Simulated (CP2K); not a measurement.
# NEXAFS of aniline from linear-response TDDFT, part 2 of 3

Aim: the absorption lines of gas-phase aniline (C K edge), atom by atom, and how they depend on functional, basis and the core-level correction.

CP2K 2026.2; core excitations of aniline by linear-response TDDFT with core-valence separation.

So far. Step 2 (Relaxing the start structure): The optimisation converged. Bond lengths (Å): N1–C2 1.399, C2–C3 1.407, C2–C7 1.407, C3–C4 1.394, C4–C5 1.399, C5–C6 1.399, C6–C7 1.395, N–H 1.016, C–H 1.089 to 1.092.

## Step 4: GW2X correction, C K edge

Level of this step: core excitations by linear-response TDDFT with core-valence separation, all-electron GAPW, PBEh(45%), GW2X correction of the core level (CP2K).

Changed: GW2X switched on. The orbitals of the earlier run with this functional and basis are copied in, so most of the SCF is skipped.

Input file run.inp:

```
&GLOBAL
  PROJECT mol
  RUN_TYPE ENERGY
  PRINT_LEVEL LOW
  PREFERRED_DIAG_LIBRARY SCALAPACK
&END GLOBAL
&FORCE_EVAL
  &DFT
    BASIS_SET_FILE_NAME EMSL_BASIS_SETS
    POTENTIAL_FILE_NAME POTENTIAL
    AUTO_BASIS RI_XAS MEDIUM
    CHARGE 0
    &MGRID
      CUTOFF 300
      REL_CUTOFF 50
      NGRIDS 5
    &END MGRID
    &QS
      METHOD GAPW
    &END QS
    &POISSON
      PERIODIC NONE
      PSOLVER WAVELET
    &END POISSON
    &SCF
      SCF_GUESS RESTART
      EPS_SCF 1.0E-07
      MAX_SCF 60
    &END SCF
    &XC
      &XC_FUNCTIONAL
        &HYB_GGA_XC_PBEH
          _BETA 0.45
        &END HYB_GGA_XC_PBEH
      &END XC_FUNCTIONAL
      &HF
        FRACTION 0.45
        &MEMORY
          MAX_MEMORY 6000
        &END MEMORY
      &END HF
    &END XC
    &XAS_TDP
      &DONOR_STATES
        DEFINE_EXCITED BY_INDEX
        ATOM_LIST 2 3 4 5
        STATE_TYPES 1s 1s 1s 1s
        N_SEARCH 7
        LOCALIZE
      &END DONOR_STATES
      TAMM_DANCOFF T
      N_EXCITED 30
      GRID C 150 200
      &KERNEL
        RI_REGION 3
        &XC_FUNCTIONAL
          &HYB_GGA_XC_PBEH
            _BETA 0.45
          &END HYB_GGA_XC_PBEH
        &END XC_FUNCTIONAL
        &EXACT_EXCHANGE
          FRACTION 0.45
        &END EXACT_EXCHANGE
      &END KERNEL
      &GW2X
      &END GW2X
    &END XAS_TDP
    &LOCALIZE
    &END LOCALIZE
  &END DFT
  &SUBSYS
    &CELL
      ABC 14 14 14
      PERIODIC NONE
    &END CELL
    &TOPOLOGY
      &CENTER_COORDINATES
      &END CENTER_COORDINATES
    &END TOPOLOGY
    &COORD
      N     2.282887   -0.328891    0.292438
      C     0.908879   -0.133378    0.115348
      C     0.295179    1.054412    0.554358
      C    -1.082421    1.227761    0.426814
      C    -1.880013    0.225896   -0.136880
      C    -1.273694   -0.957951   -0.570089
      C     0.103772   -1.141071   -0.446660
      H     2.707795   -1.014043   -0.325039
      H     2.835677    0.520518    0.357508
      H     0.907376    1.841816    0.997793
      H    -1.535473    2.158382    0.770521
      H    -2.955497    0.366331   -0.236285
      H    -1.878966   -1.749844   -1.012438
      H     0.564500   -2.069940   -0.787389
    &END COORD
    &KIND N
      BASIS_SET aug-cc-pVDZ
      POTENTIAL ALL
    &END KIND
    &KIND C
      BASIS_SET aug-cc-pVDZ
      POTENTIAL ALL
    &END KIND
    &KIND H
      BASIS_SET aug-cc-pVDZ
      POTENTIAL ALL
    &END KIND
  &END SUBSYS
&END FORCE_EVAL
```

The run is started by

```console
> OMP_NUM_THREADS=4 cp2k.psmp -i run.inp -o run.out
```

Numbers of over 12 decimals in the logs are rounded to 6 here.

The log of the run:

```text
 [... SCF ...]
 Total energy:                                              -287.329066
 [...]
  # Start of calculations for donor state of type 1s for atom   3 of kind C
    The following localized MO(s) have been associated with the donor state(s)
    based on the overlap with the components of a minimal STO basis:
                                             Spin   MO index     overlap(sum)
                                                1          6          0.97562
    The next best overlap for spin 1 is 0.00000 for MO with index    1
    Mulliken population analysis retricted to the associated MO(s) yields:
                                                  Spin  MO index     charge
                                                     1         6      0.974
    - GW2X correction for donor MO with spin  1 and MO index    6:
                             iteration                convergence (eV)
                                     1                       11.145205
                                     2                        2.258911
                                     3                        0.034690
                                     4                        0.000007
      Final GW2X shift for this donor MO (eV):   5.664227
    Calculations done:
    First singlet XAS excitation energy (eV):                287.234411
    Ionization potentials for XPS (GW2X):                    291.467435
  # Start of calculations for donor state of type 1s for atom   4 of kind C
    The following localized MO(s) have been associated with the donor state(s)
    based on the overlap with the components of a minimal STO basis:
                                             Spin   MO index     overlap(sum)
                                                1          4          0.97824
    The next best overlap for spin 1 is 0.00000 for MO with index    1
    Mulliken population analysis retricted to the associated MO(s) yields:
                                                  Spin  MO index     charge
                                                     1         4      0.977
    - GW2X correction for donor MO with spin  1 and MO index    4:
                             iteration                convergence (eV)
[...]
Final GW2X shift for this donor MO (eV):   5.755832
    Calculations done:
    First singlet XAS excitation energy (eV):                287.175552
    Ionization potentials for XPS (GW2X):                    291.730566
  # Computing the RI 3-center Exchange integrals for batch    2(/   2) of 2 atoms of kind: C
  # Start of calculations for donor state of type 1s for atom   2 of kind C
    The following localized MO(s) have been associated with the donor state(s)
    based on the overlap with the components of a minimal STO basis:
                                             Spin   MO index     overlap(sum)
                                                1          2          0.97749
    The next best overlap for spin 1 is 0.00000 for MO with index    1
    Mulliken population analysis retricted to the associated MO(s) yields:
                                                  Spin  MO index     charge
                                                     1         2      0.976
    - GW2X correction for donor MO with spin  1 and MO index    2:
                             iteration                convergence (eV)
[...]
Final GW2X shift for this donor MO (eV):   5.680516
    Calculations done:
    First singlet XAS excitation energy (eV):                288.366332
    Ionization potentials for XPS (GW2X):                    292.821500
  # Start of calculations for donor state of type 1s for atom   5 of kind C
    The following localized MO(s) have been associated with the donor state(s)
    based on the overlap with the components of a minimal STO basis:
                                             Spin   MO index     overlap(sum)
                                                1          7          0.97683
    The next best overlap for spin 1 is 0.00000 for MO with index    1
    Mulliken population analysis retricted to the associated MO(s) yields:
                                                  Spin  MO index     charge
                                                     1         7      0.975
    - GW2X correction for donor MO with spin  1 and MO index    7:
                             iteration                convergence (eV)
[...]
3                        0.035651
                                     4                        0.000008
      Final GW2X shift for this donor MO (eV):   5.693606
    Calculations done:
    First singlet XAS excitation energy (eV):                287.378062
    Ionization potentials for XPS (GW2X):                    291.362862
  !===========================================================================!
  !     End of TDDFPT driven X-rays absorption spectroscopy calculations      !
  !===========================================================================!
 ENERGY| Total FORCE_EVAL ( QS ) energy [hartree]           -285.754586
```

Elapsed: 35 s, on 4 threads of Arm Neoverse V1, shared host; peak memory 3.3 GiB; 1.8 min of CPU time.

The closing ENERGY line (-285.755 Ha) differs from the SCF total energy (-287.329 Ha); it is printed after the GW2X step and isn't used here.

Against PBEh(45%) in aug-cc-pVDZ, the leading lines move by +5.68 eV (C2, to 288.37), +5.66 eV (C3, to 287.23), +5.76 eV (C4, to 287.18) and +5.70 eV (C5, to 287.38).

| atom | GW2X shift (eV) | core ionisation energy (eV) | leading line (eV) | term value (eV) |
| --- | --- | --- | --- | --- |
| C2 | 5.68 | 292.82 | 288.37 | 4.45 |
| C3 | 5.66 | 291.47 | 287.23 | 4.24 |
| C4 | 5.76 | 291.73 | 287.18 | 4.55 |
| C5 | 5.69 | 291.36 | 287.38 | 3.98 |

## Step 5: Another functional, C K edge

Changed: functional from PBEh(45%) to PBEh(60%).

Input file run.inp:

```
&GLOBAL
  PROJECT mol
  RUN_TYPE ENERGY
  PRINT_LEVEL LOW
  PREFERRED_DIAG_LIBRARY SCALAPACK
&END GLOBAL
&FORCE_EVAL
  &DFT
    BASIS_SET_FILE_NAME EMSL_BASIS_SETS
    POTENTIAL_FILE_NAME POTENTIAL
    AUTO_BASIS RI_XAS MEDIUM
    CHARGE 0
    &MGRID
      CUTOFF 300
      REL_CUTOFF 50
      NGRIDS 5
    &END MGRID
    &QS
      METHOD GAPW
    &END QS
    &POISSON
      PERIODIC NONE
      PSOLVER WAVELET
    &END POISSON
    &SCF
      SCF_GUESS ATOMIC
      EPS_SCF 1.0E-07
      MAX_SCF 60
    &END SCF
    &XC
      &XC_FUNCTIONAL
        &HYB_GGA_XC_PBEH
          _BETA 0.60
        &END HYB_GGA_XC_PBEH
      &END XC_FUNCTIONAL
      &HF
        FRACTION 0.6
        &MEMORY
          MAX_MEMORY 6000
        &END MEMORY
      &END HF
    &END XC
    &XAS_TDP
      &DONOR_STATES
        DEFINE_EXCITED BY_INDEX
        ATOM_LIST 2 3 4 5
        STATE_TYPES 1s 1s 1s 1s
        N_SEARCH 7
        LOCALIZE
      &END DONOR_STATES
      TAMM_DANCOFF T
      N_EXCITED 30
      GRID C 150 200
      &KERNEL
        RI_REGION 3
        &XC_FUNCTIONAL
          &HYB_GGA_XC_PBEH
            _BETA 0.60
          &END HYB_GGA_XC_PBEH
        &END XC_FUNCTIONAL
        &EXACT_EXCHANGE
          FRACTION 0.6
        &END EXACT_EXCHANGE
      &END KERNEL
    &END XAS_TDP
    &LOCALIZE
    &END LOCALIZE
  &END DFT
  &SUBSYS
    &CELL
      ABC 14 14 14
      PERIODIC NONE
    &END CELL
    &TOPOLOGY
      &CENTER_COORDINATES
      &END CENTER_COORDINATES
    &END TOPOLOGY
    &COORD
      N     2.282887   -0.328891    0.292438
      C     0.908879   -0.133378    0.115348
      C     0.295179    1.054412    0.554358
      C    -1.082421    1.227761    0.426814
      C    -1.880013    0.225896   -0.136880
      C    -1.273694   -0.957951   -0.570089
      C     0.103772   -1.141071   -0.446660
      H     2.707795   -1.014043   -0.325039
      H     2.835677    0.520518    0.357508
      H     0.907376    1.841816    0.997793
      H    -1.535473    2.158382    0.770521
      H    -2.955497    0.366331   -0.236285
      H    -1.878966   -1.749844   -1.012438
      H     0.564500   -2.069940   -0.787389
    &END COORD
    &KIND N
      BASIS_SET aug-cc-pVDZ
      POTENTIAL ALL
    &END KIND
    &KIND C
      BASIS_SET aug-cc-pVDZ
      POTENTIAL ALL
    &END KIND
    &KIND H
      BASIS_SET aug-cc-pVDZ
      POTENTIAL ALL
    &END KIND
  &END SUBSYS
&END FORCE_EVAL
```

The log of the run:

```text
 [... SCF ...]
 Total energy:                                              -287.352935
 [...]
  # Start of calculations for donor state of type 1s for atom   3 of kind C
    The following localized MO(s) have been associated with the donor state(s)
    based on the overlap with the components of a minimal STO basis:
                                             Spin   MO index     overlap(sum)
                                                1          6          0.97936
[...]
Mulliken population analysis retricted to the associated MO(s) yields:
                                                  Spin  MO index     charge
                                                     1         7      0.979
    Calculations done:
    First singlet XAS excitation energy (eV):                285.768140
  !===========================================================================!
  !     End of TDDFPT driven X-rays absorption spectroscopy calculations      !
  !===========================================================================!
 ENERGY| Total FORCE_EVAL ( QS ) energy [hartree]           -287.352935
```

The job ended after 90 s (4 threads; peak memory 3.1 GiB).

Against PBEh(45%) in aug-cc-pVDZ, the leading lines move by +3.90 eV (C2, to 286.59), +4.15 eV (C3, to 285.72), +3.99 eV (C4, to 285.41) and +4.09 eV (C5, to 285.77); the strength of C2's goes from 0.0617 to 0.0712. The next line of C2 over the strength cut lies 4.05 eV higher, against 3.49.

(Continued in part 3 of 3.)

[Banner, clock and machine lines of the logs are left out without a mark of their own.]

[Logs are printed without paths, hosts, clocks, repeated set-up lines and the standing remarks that a program may print on its own settings, such as how far it seeks lower states.]

[Hosts, paths, dates, database ids (printed as entryN), source tags and the programs' standing remarks are cut or masked in the printed files.]
